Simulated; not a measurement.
Records of electronic-structure calculations.

```json
{"subject": "6-layer 1T-PbCl2 (AA) in a perpendicular field", "lattice_ang": [[4.3514, 0.0, 0.0], [-2.1757, 3.7684, -0.0], [0.0, 0.0, 49.4502]], "atoms": [["Cl", 0.6667, 0.3333, 0.182], ["Pb", 0.0, 0.0, 0.2124], ["Cl", 0.3333, 0.6667, 0.2426], ["Cl", 0.6667, 0.3333, 0.2975], ["Pb", 0.0, 0.0, 0.3276], ["Cl", 0.3333, 0.6667, 0.3577], ["Cl", 0.6667, 0.3333, 0.4124], ["Pb", 0.0, 0.0, 0.4426], ["Cl", 0.3333, 0.6667, 0.4727], ["Cl", 0.6667, 0.3333, 0.5273], ["Pb", 1.0, 1.0, 0.5574], ["Cl", 0.3333, 0.6667, 0.5876], ["Cl", 0.6667, 0.3333, 0.6423], ["Pb", 1.0, 1.0, 0.6724], ["Cl", 0.3333, 0.6667, 0.7025], ["Cl", 0.6667, 0.3333, 0.7574], ["Pb", 1.0, 1.0, 0.7876], ["Cl", 0.3333, 0.6667, 0.818]], "method": "plane-wave DFT, PBE-D3(BJ), built-in PAW (and 1 further level or step)", "program": "unnamed code", "settings_of_one_run": "cutoff 420 eV, 18×18×1 k-mesh, Fermi-Dirac occupations, smearing width 0.02585 eV, 6 layers, stack 6-layer 1T-PbCl2 (AA), PAW set soft 2", "cost": "6 runs, 42 min in all on 4 threads of Arm Neoverse V1, shared host (the runs of this entry)", "notes": "The program’s warnings: xc potential rough in thin density. Semilocal functionals give gaps that are too small, and excitons are not included. Spin-orbit coupling is left out, which matters for the bands of elements this heavy.", "results": {"gap_without_field": "2.77 eV", "ionisation_energy_upper_face": "7.15 eV", "electron_affinity_upper_face": "4.38 eV", "equivalent_conductor_thickness_atoms_held": "23.5 Å"}}
```

[Logs are printed without paths, hosts, clocks, repeated set-up lines and the standing remarks that a program may print on its own settings, such as how far it seeks lower states.]

[Hosts, paths, dates, database ids (printed as entryN), source tags and the programs' standing remarks are cut or masked in the printed files.]

[Maps of the electrostatic potential energy from the program leave out the sawtooth potential of an applied field or a dipole correction, so their vacuum need not be flat; planar profiles and work functions include it.]
